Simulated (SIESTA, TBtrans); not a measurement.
**15 atomic layers of Si(001) between CoSi2(001) leads (relaxed at zero bias, lead layers held): electron transport**

Aim: how much does the transmission of 15 atomic layers of Si(001) between CoSi2(001) leads (relaxed at zero bias, lead layers held) hang on the level of theory, and what does each level cost? The current runs along the third cell vector; the first and last atoms are layers of the leads.

Program: SIESTA 5.4.2 and TBtrans 5.4.2. Level of theory: PBE, numerical atomic orbitals (DZP), PseudoDojo norm-conserving files converted to PSML; other levels are named step by step, in the first sound run; inputs show where later runs differ. Results are calculated unless marked as measured.

## 1. Starting point

The cell holds 53 atoms: 12 Co and 41 Si. Its edges and angles: a = 3.818 Å, b = 3.818 Å, c = 54.666 Å, α = 90.0°, β = 90.0°, γ = 90.0°. Regions: left electrode layer, 12 atoms (4 Co and 8 Si); scattering region, 29 atoms (4 Co and 25 Si); right electrode layer, 12 atoms (4 Co and 8 Si). The structure's axis is c.

## 2. Relaxation with the leads held

The cell was put together by a script, and a conductance hangs on how the channel binds, so the channel relaxes first, in a cell of fixed length. The input lists the atoms that are held; the electrode layers are among them, since they must match the electrode run.

The input, RELAX.fdf:

```
SystemLabel RELAX
NumberOfAtoms 53
NumberOfSpecies 2
%block ChemicalSpeciesLabel
  1 27 Co
  2 14 Si
%endblock ChemicalSpeciesLabel
LatticeConstant 1.0 Ang
%block LatticeVectors
  3.818377 0.000000 0.000000
  0.000000 3.818377 0.000000
  0.000000 0.000000 54.665500
%endblock LatticeVectors
AtomicCoordinatesFormat Ang
%block AtomicCoordinatesAndAtomicSpecies
  0.000000 0.000000 0.675000 1
  1.909188 0.000000 2.025000 2
  0.000000 1.909188 2.025000 2
  1.909188 1.909188 3.375000 1
  1.909188 0.000000 4.725000 2
  0.000000 1.909188 4.725000 2
  0.000000 0.000000 6.075000 1
  1.909188 0.000000 7.425000 2
  0.000000 1.909188 7.425000 2
  1.909188 1.909188 8.775000 1
  1.909188 0.000000 10.125000 2
  0.000000 1.909188 10.125000 2
  0.000000 0.000000 11.475000 1
  1.909188 0.000000 12.825000 2
  0.000000 1.909188 12.825000 2
  1.909188 1.909188 14.175000 1
  1.909188 0.000000 15.525000 2
  0.000000 1.909188 15.525000 2
  0.000000 0.000000 16.975000 2
  1.909188 0.000000 18.358250 2
  1.909188 1.909188 19.741500 2
  0.000000 1.909188 21.124750 2
  0.000000 0.000000 22.508000 2
  1.909188 0.000000 23.891250 2
  1.909188 1.909188 25.274500 2
  0.000000 1.909188 26.657750 2
  0.000000 0.000000 28.041000 2
  1.909188 0.000000 29.424250 2
  1.909188 1.909188 30.807500 2
  0.000000 1.909188 32.190750 2
  0.000000 0.000000 33.574000 2
  1.909188 0.000000 34.957250 2
  1.909188 1.909188 36.340500 2
  1.909188 0.000000 37.790500 2
  0.000000 1.909188 37.790500 2
  0.000000 0.000000 39.140500 1
  1.909188 0.000000 40.490500 2
  0.000000 1.909188 40.490500 2
  1.909188 1.909188 41.840500 1
  1.909188 0.000000 43.190500 2
  0.000000 1.909188 43.190500 2
  0.000000 0.000000 44.540500 1
  1.909188 0.000000 45.890500 2
  0.000000 1.909188 45.890500 2
  1.909188 1.909188 47.240500 1
  1.909188 0.000000 48.590500 2
  0.000000 1.909188 48.590500 2
  0.000000 0.000000 49.940500 1
  1.909188 0.000000 51.290500 2
  0.000000 1.909188 51.290500 2
  1.909188 1.909188 52.640500 1
  1.909188 0.000000 53.990500 2
  0.000000 1.909188 53.990500 2
%endblock AtomicCoordinatesAndAtomicSpecies
XC.Functional GGA
XC.Authors PBE
PAO.BasisSize DZP
PAO.EnergyShift 0.01 Ry
PAO.SplitNorm 0.15
Mesh.Cutoff 200 Ry
ElectronicTemperature 1200 K
Spin non-polarized
MaxSCFIterations 100
SCF.MustConverge false
SCF.DM.Tolerance 0.001
SCF.H.Tolerance 0.01 eV
SCF.Mixer.Method Pulay
SCF.Mixer.Weight 0.1
SCF.Mixer.History 8
WriteMullikenPop 1
%block kgrid.MonkhorstPack
  3 0 0 0.0
  0 3 0 0.0
  0 0 1 0.0
%endblock kgrid.MonkhorstPack
MD.TypeOfRun Broyden
MD.Steps 14
MD.MaxForceTol 0.1 eV/Ang
MD.MaxDispl 0.15 Ang
Geometry.Must.Converge false
WriteForces true
WriteMDXmol true
%block Geometry.Constraints
  atom [1 -- 12]
  atom [42 -- 53]
%endblock Geometry.Constraints
```

Started as:

```sh
OMP_NUM_THREADS=1 mpirun -n 4 siesta RELAX.fdf > relax.out
```

Output:

```text
[set-up: chosen lines alone; mixer, timer, moment and ruler lines and repeats of a warning are left out throughout]
                           *  WELCOME TO SIESTA  *
reinit: Reading from file RELAX.fdf
reinit: System Label: RELAX
Semicore shell(s) with  8 electrons included in the valence for Co
%block PAO.Basis                 # Define Basis set
# WARNING: This information might be incomplete!
Co                    5                    # Species label, number of l-shells
 n=3   0   1                         # n, l, Nzeta
   2.290
   1.000
 n=4   0   2                         # n, l, Nzeta
   6.393      4.640
   1.000      1.000
 n=3   1   1                         # n, l, Nzeta
   2.537
   1.000
 n=4   1   1                         # n, l, Nzeta
   6.393
   1.000
 n=3   2   2                         # n, l, Nzeta
   3.921      2.439
   1.000      1.000
Si                    2                    # Species label, number of l-shells
 n=3   0   2                         # n, l, Nzeta
   5.392      3.847
   1.000      1.000
 n=3   1   2 P   1                   # n, l, Nzeta, Polarization, NzetaPol
   6.844      4.952
   1.000      1.000
%endblock PAO.Basis
siesta: System type = bulk
initatomlists: Number of atoms, orbitals, and projectors:     53   761   954
redata: Spin configuration                          = none
redata: Mesh Cutoff                                 =   200.0000 Ry
redata: Max. number of SCF Iter                     =      100
Total number of electrons:   368.000000
siesta: k-grid: Number of k-points = 5
  [ 1 -- 12 ]
  [ 42 -- 53 ]
                        Begin Broyden opt. move =      0
Attempting to read DM from file... Failed...
InitMesh: MESH = 36 x 36 x 480 = 622080
InitMesh: Mesh cutoff (required, used) =   200.000   213.087 Ry
[...]
iscf     Eharris(eV)        E_KS(eV)     FreeEng(eV)     dDmax    Ef(eV) dHmax(eV)
   scf:    1   -53028.838260   -54188.606876   -54190.021923  1.722417 -3.584123148.825427
   scf:    2   646656.085753   174592.929098   174592.173768  2.477038 -6.620994**********
   scf:    3   -44717.750057   -54065.945306   -54066.636408  2.752945 -4.536457174.976122
   scf:    4   -54270.680821   -54599.506726   -54600.100004  0.458187 -4.540659 77.046278
   scf:    5   -54655.537206   -54680.496652   -54681.118622  0.147128 -4.648524 11.282464
   scf:    6   -54648.552863   -54676.039079   -54676.665530  0.075453 -4.603258 25.519622
   scf:    7   -54619.787984   -54663.409215   -54664.023695  0.041118 -4.605901 43.419710
   scf:    8   -54685.574557   -54685.747819   -54686.368834  0.050675 -4.630903  2.292789
   scf:    9   -54685.939746   -54685.908328   -54686.528500  0.012456 -4.626270  2.220544
   scf:   10   -54685.976436   -54685.988656   -54686.609822  0.005070 -4.623235  1.548421
   scf:   11   -54686.492572   -54686.262544   -54686.884577  0.025194 -4.607180  0.633067
   scf:   12   -54686.510985   -54686.389926   -54687.015666  0.016796 -4.596796  0.637926
[... 142 or more further cycles, with the geometry moves between them ...]
   scf:    7   -54686.531888   -54685.959419   -54686.538144  0.019559 -4.545969  9.598310
   scf:    8   -54687.260851   -54687.036304   -54687.625747  0.021651 -4.543655  1.368641
   scf:    9   -54687.072691   -54687.063704   -54687.656140  0.002397 -4.544478  0.510016
   scf:   10   -54687.052217   -54687.060239   -54687.655523  0.001322 -4.546404  0.671389
   scf:   11   -54687.041967   -54687.062638   -54687.660033  0.003140 -4.546838  0.472834
   scf:   12   -54687.068727   -54687.066949   -54687.663790  0.001417 -4.546436  0.169076
   scf:   13   -54687.067423   -54687.067301   -54687.664145  0.000308 -4.546500  0.071413
   scf:   14   -54687.067120   -54687.067220   -54687.664138  0.000092 -4.546531  0.065823
   scf:   15   -54687.066879   -54687.067079   -54687.664254  0.000272 -4.546815  0.022915
   scf:   16   -54687.067110   -54687.067100   -54687.664253  0.000048 -4.546818  0.027457
   scf:   17   -54687.066859   -54687.066984   -54687.664271  0.000145 -4.546976  0.017879
   scf:   18   -54687.066950   -54687.066968   -54687.664275  0.000026 -4.546997  0.007190
SCF Convergence by DM+H criterion
max |DM_out - DM_in|         :     0.0000260875
max |H_out - H_in|      (eV) :     0.0071899619
SCF cycle converged after 18 iterations
[...]
siesta: E_KS(eV) =           -54687.0670
[...]
Max    0.085514    constrained
[...]
outcoor: Relaxed atomic coordinates (Ang):
[...]
siesta: Final energy (eV):
siesta:  Band Struct. =   -9314.915295
siesta:       Kinetic =   23942.943324
siesta:       Hartree =  217602.458596
siesta:         Edftu =       0.000000
siesta:       Eso     =       0.000000
siesta:    Ext. field =       0.000000
siesta:         Exch. =  -10275.093320
siesta:         Corr. =    -647.962552
siesta:     Bulk bias =       0.000000
siesta:   Exch.-corr. =  -10923.055873
siesta:  Ion-electron = -459732.647507
siesta:       Ion-ion =  174423.234491
siesta:       Ekinion =       0.000000
siesta: D3 dispersion =       0.000000
siesta:         Total =  -54687.066968
siesta:         Fermi =      -4.546997
[...]
WARNING: BASIS_ENTHALPY and BASIS_HARRIS_ENTHALPY files are deprecated. They will be removed in future releases.
[...]
Job completed
Job completed
```

Run time: 15 min. Hardware: 4 MPI ranks of Arm Neoverse V1, shared host; peak memory 1.4 GiB.

Relaxation path:

| step | energy less that of the first step (eV) |
| --- | --- |
| 1 | 0.0000 |
| 2 | -0.1337 |
| 3 | -0.3191 |
| 4 | -0.3307 |
| 5 | -0.3978 |
| 6 | -0.4284 |
| 7 | -0.4556 |

The atoms that moved most (Å):

| atom | dx | dy | dz | length |
| --- | --- | --- | --- | --- |
| Si34 | 0.000 | 0.000 | 0.217 | 0.217 |
| Si17 | 0.000 | 0.000 | -0.214 | 0.214 |
| Si20 | 0.000 | 0.000 | 0.094 | 0.094 |
| Si32 | 0.000 | 0.000 | -0.094 | 0.094 |
| Si37 | 0.000 | 0.000 | 0.080 | 0.080 |
| Si21 | 0.000 | 0.000 | 0.074 | 0.074 |
| Si31 | 0.000 | 0.000 | -0.073 | 0.073 |
| Si14 | 0.000 | 0.000 | -0.073 | 0.073 |

This step gave:

| Item | Value |
| --- | --- |
| free energy | -54687.6643 eV |
| Fermi energy | -4.547 eV |
| orbitals | 761 |
| largest force component on a free atom | 0.08551 eV/Å |
| geometry steps | 8 |

The path lists 7 of the run's 8 geometries; the energy of the last one is missing from the table. From the first geometry to the last the energy changes by -0.483 eV.

## 3. The electrode

This step: PBE, numerical atomic orbitals (DZP), PseudoDojo norm-conserving files converted to PSML; periodic bulk run (SIESTA 5.4.2).

System of this step: principal layer of the lead. The cell holds 12 atoms: 4 Co and 8 Si. Its edges and angles: a = 3.818 Å, b = 3.818 Å, c = 10.800 Å, α = 90.0°, β = 90.0°, γ = 90.0°. The structure's axis is c.

The half-infinite leads enter through self-energies, which come from the Hamiltonian of one bulk principal layer. This run also gives the lead's Fermi level, to which the junction is matched.

The input, ELEC.fdf:

```
SystemLabel ELEC
NumberOfAtoms 12
NumberOfSpecies 2
%block ChemicalSpeciesLabel
  1 27 Co
  2 14 Si
%endblock ChemicalSpeciesLabel
LatticeConstant 1.0 Ang
%block LatticeVectors
  3.818377 0.000000 0.000000
  0.000000 3.818377 0.000000
  0.000000 0.000000 10.800000
%endblock LatticeVectors
AtomicCoordinatesFormat Ang
%block AtomicCoordinatesAndAtomicSpecies
  0.000000 0.000000 0.675000 1
  1.909188 0.000000 2.025000 2
  0.000000 1.909188 2.025000 2
  1.909188 1.909188 3.375000 1
  1.909188 0.000000 4.725000 2
  0.000000 1.909188 4.725000 2
  0.000000 0.000000 6.075000 1
  1.909188 0.000000 7.425000 2
  0.000000 1.909188 7.425000 2
  1.909188 1.909188 8.775000 1
  1.909188 0.000000 10.125000 2
  0.000000 1.909188 10.125000 2
%endblock AtomicCoordinatesAndAtomicSpecies
XC.Functional GGA
XC.Authors PBE
PAO.BasisSize DZP
PAO.EnergyShift 0.01 Ry
PAO.SplitNorm 0.15
Mesh.Cutoff 300 Ry
ElectronicTemperature 300 K
Spin non-polarized
MaxSCFIterations 200
SCF.MustConverge true
SCF.DM.Tolerance 0.0001
SCF.H.Tolerance 0.001 eV
SCF.Mixer.Method Pulay
SCF.Mixer.Weight 0.05
SCF.Mixer.History 10
WriteMullikenPop 1
%block kgrid.MonkhorstPack
  6 0 0 0.0
  0 6 0 0.0
  0 0 10 0.0
%endblock kgrid.MonkhorstPack
Diag.ParallelOverK true
TS.HS.Save true
TS.DE.Save true
```

Started as:

```sh
OMP_NUM_THREADS=1 mpirun -n 4 siesta ELEC.fdf > periodic.lead.out
```

Output:

```text
[set-up: chosen lines alone; mixer, timer, moment and ruler lines and repeats of a warning are left out throughout]
                           *  WELCOME TO SIESTA  *
reinit: Reading from file ELEC.fdf
reinit: System Label: ELEC
Semicore shell(s) with  8 electrons included in the valence for Co
%block PAO.Basis                 # Define Basis set
# WARNING: This information might be incomplete!
Co                    5                    # Species label, number of l-shells
 n=3   0   1                         # n, l, Nzeta
   2.290
   1.000
 n=4   0   2                         # n, l, Nzeta
   6.393      4.640
   1.000      1.000
 n=3   1   1                         # n, l, Nzeta
   2.537
   1.000
 n=4   1   1                         # n, l, Nzeta
   6.393
   1.000
 n=3   2   2                         # n, l, Nzeta
   3.921      2.439
   1.000      1.000
Si                    2                    # Species label, number of l-shells
 n=3   0   2                         # n, l, Nzeta
   5.392      3.847
   1.000      1.000
 n=3   1   2 P   1                   # n, l, Nzeta, Polarization, NzetaPol
   6.844      4.952
   1.000      1.000
%endblock PAO.Basis
siesta: System type = bulk
initatomlists: Number of atoms, orbitals, and projectors:     12   180   216
redata: Spin configuration                          = none
redata: Mesh Cutoff                                 =   300.0000 Ry
redata: Max. number of SCF Iter                     =      200
Total number of electrons:   100.000000
siesta: k-grid: Number of k-points = 204
Attempting to read DM from file... Failed...
InitMesh: MESH = 40 x 40 x 120 = 192000
InitMesh: Mesh cutoff (required, used) =   300.000   303.294 Ry
[...]
iscf     Eharris(eV)        E_KS(eV)     FreeEng(eV)     dDmax    Ef(eV) dHmax(eV)
   scf:    1   -17337.696139   -17514.183386   -17514.199638  1.616699 -3.500146 27.262870
   scf:    2   -17588.814300   -17556.386877   -17556.396605  0.120697 -4.031516 16.271260
   scf:    3   -17582.157859   -17578.273047   -17578.280207  0.138075 -4.720386  1.188243
   scf:    4   -17575.956639   -17577.640749   -17577.646735  0.072906 -4.859478  2.788748
   scf:    5   -17578.757928   -17578.605517   -17578.612808  0.067756 -4.715268  0.025849
   scf:    6   -17578.592844   -17578.600794   -17578.608200  0.001456 -4.706260  0.224586
   scf:    7   -17578.601969   -17578.605175   -17578.612412  0.003162 -4.719783  0.080013
   scf:    8   -17578.605386   -17578.605283   -17578.612524  0.000053 -4.719428  0.072198
   scf:    9   -17578.605794   -17578.605732   -17578.613014  0.000480 -4.716276  0.003741
mix: Pulay -- inversion failed, > SVD [rank/size] 4 / 8
   scf:   10   -17578.605729   -17578.605731   -17578.613016  0.000027 -4.716100  0.000214
SCF Convergence by DM+H criterion
max |DM_out - DM_in|         :     0.0000269437
max |H_out - H_in|      (eV) :     0.0002135394
SCF cycle converged after 10 iterations
[...]
siesta: E_KS(eV) =           -17578.6057
[...]
Max    0.000006    constrained
[...]
siesta: Final energy (eV):
siesta:  Band Struct. =   -2894.602665
siesta:       Kinetic =    7741.934345
siesta:       Hartree =    6488.259150
siesta:         Edftu =       0.000000
siesta:       Eso     =       0.000000
siesta:    Ext. field =       0.000000
siesta:         Exch. =   -3214.544575
siesta:         Corr. =    -186.559259
siesta:     Bulk bias =       0.000000
siesta:   Exch.-corr. =   -3401.103835
siesta:  Ion-electron =  -20954.285678
siesta:       Ion-ion =   -7453.409713
siesta:       Ekinion =       0.000000
siesta: D3 dispersion =       0.000000
siesta:         Total =  -17578.605731
siesta:         Fermi =      -4.716100
[...]
WARNING: BASIS_ENTHALPY and BASIS_HARRIS_ENTHALPY files are deprecated. They will be removed in future releases.
[...]
Mulliken Atomic Populations:
Atom #   charge [q] valence [e]  Species
     1     0.385377   16.614623  Co
     2    -0.192689    4.192689  Si
     3    -0.192689    4.192689  Si
     4     0.385377   16.614623  Co
     5    -0.192689    4.192689  Si
     6    -0.192689    4.192689  Si
     7     0.385377   16.614623  Co
     8    -0.192689    4.192689  Si
     9    -0.192689    4.192689  Si
    10     0.385377   16.614623  Co
    11    -0.192689    4.192689  Si
    12    -0.192688    4.192688  Si
--------------------
 Total    -0.000000
[...]
Job completed
Job completed
```

Run time: 30 s. Hardware: 4 MPI ranks; peak memory 0.89 GiB.

Numbers from this step:

- free energy: -17578.6130 eV
- Fermi energy: -4.716 eV
- orbitals: 180
- largest coupling past the next principal layer: 0 eV

SIESTA lists orbital radii in bohr. The longest on the lead's atoms, 6.84 bohr, is 3.62 Å, so two such orbitals overlap up to 7.24 Å; the nearest atoms of layers two apart are 12.30 Å apart. The projectors of the pseudopotentials let the Hamiltonian reach a little farther than the overlap.

A principal layer may touch only the next one. The stored Hamiltonian has no element past the next layer.

[end of part 1 of 3]

[Logs are printed without paths, hosts, clocks, repeated set-up lines and the standing remarks that a program may print on its own settings, such as how far it seeks lower states.]

[Hosts, paths, dates, database ids (printed as entryN), source tags and the programs' standing remarks are cut or masked in the printed files.]

[The hand estimate by Mott's formula is printed only where it lies within 25 % of the full integral.]
